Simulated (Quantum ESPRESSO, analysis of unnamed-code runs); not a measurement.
Records of electronic-structure calculations.

Vibrations at C_P in InP (F-43m) from displaced atoms (Quantum ESPRESSO). The cell holds 64 atoms: 32 In, 31 P and 1 C. Its edges and angles: a = 11.874 Å, b = 11.874 Å, c = 11.874 Å, α = 90.0°, β = 90.0°, γ = 90.0°. It derives from InP. Nearest the centre at fractional (0.375, 0.375, 0.375): C8 at 0.00 Å, In34 at 2.24 Å, In57 at 2.24 Å, In12 at 2.24 Å, In19 at 2.24 Å, P7 at 4.13 Å, P53 at 4.13 Å, P46 at 4.13 Å. The cell carries charge −1. The calculation used Quantum ESPRESSO plane-wave DFT, PBE, GBRV 1.5 PBE potentials; relaxation of all atoms of a defect supercell at fixed charge in a uniform background (and 2 further levels or steps) in Quantum ESPRESSO 7.5 and analysis of the unnamed code runs 0.2.0, with cutoff 612.256 eV, 296 bands, valence C: 4.0, P: 5.0, In: 13.0 e, potential kinds C: us, P: us, In: us in one of its runs. The atoms displaced is 5. The highest modes are 501 (3 modes), 178, 132 (5 modes), 116 (3 modes) cm⁻¹ and the highest mode lies on are C8, share 0.96. It took 31 runs, 2 h in all on 4 MPI ranks of Arm Neoverse V1, shared host (the runs of this entry). The highest mode lies at 501 cm⁻¹, with a share of 0.96 on C8. In the relaxed cell the nearest neighbours of C8 are In57 at 2.24 Å, In12 at 2.24 Å and In19 at 2.24 Å. The cell carries charge −1 in a uniform background. Limits: harmonic modes at zero temperature, one cell at the zone centre, and PBE's own bond lengths, which move frequencies by a few per cent; hydrogen in a bridge or a short hydrogen bond is strongly anharmonic, and modes on the outer displaced atoms depend on the cut.

[Hosts, paths, dates, database ids (printed as entryN), source tags and the programs' standing remarks are cut or masked in the printed files.]
